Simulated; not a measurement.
# Settings and their price: generalised stacking fault on (110) of a LiCl-LiBr solid solution (56 atoms)

The cell holds 56 atoms: 28 Li, 10 Br and 18 Cl. Its edges and angles: a = 7.448 Å, b = 5.266 Å, c = 26.384 Å, α = 90.0°, β = 84.6°, γ = 90.0°. It derives from LiCl and LiBr. Rock-salt LiCl lattice (a = 5.2663 Å, the value set for the mixture), cell with z along [110], 2 x 1 x 7 periods; the third cell vector is tilted by 0.667 of 1/2[1-10] and lengthened by 0.2 Å, so the cell holds one fault; displaced by a Gaussian of 0.01 Å; 10 of 28 Cl sites given to Br at random (lattice constant by Vegard's rule between LiCl and LiBr).

Geometry: as built.

Reference run: Kohn-Sham DFT, PBE, PAW (set soft_2), plane waves, cutoff 420 eV, k-mesh 2×3×1, gaussian smearing of 0.025 eV.

```
r.m.s. force component                           : 0.3361 eV/Å
pressure                                         : 1.071 GPa
gap (highest filled to lowest empty level) : 5.398 eV
SCF cycles                                       : 8
time                                             : 50 s on 4 threads of Arm Neoverse V2, shared host
```

Variants, in no order:
A. cutoff 300 eV
B. support functions medium
C. cutoff 200 eV
D. functional LDA

Q: Order the variants from the smallest to the largest r.m.s. change of the forces.

B, A, C, D.

| variant | Δ force, r.m.s. (meV/Å) | share of r.m.s. force (%) |
| --- | --- | --- |
| B. support functions medium | 0.103 | 0.0306 |
| A. cutoff 300 eV | 0.479 | 0.143 |
| C. cutoff 200 eV | 10.3 | 3.08 |
| D. functional LDA | 21.2 | 6.32 |

The cell is under 6 Å thick along one periodic direction, so every atom has periodic images of itself close by, which move with it and show among its neighbours and in g(r).

[Logs are printed without paths, hosts, clocks, repeated set-up lines and the standing remarks that a program may print on its own settings, such as how far it seeks lower states.]

[Hosts, paths, dates, database ids (printed as entryN), source tags and the programs' standing remarks are cut or masked in the printed files.]
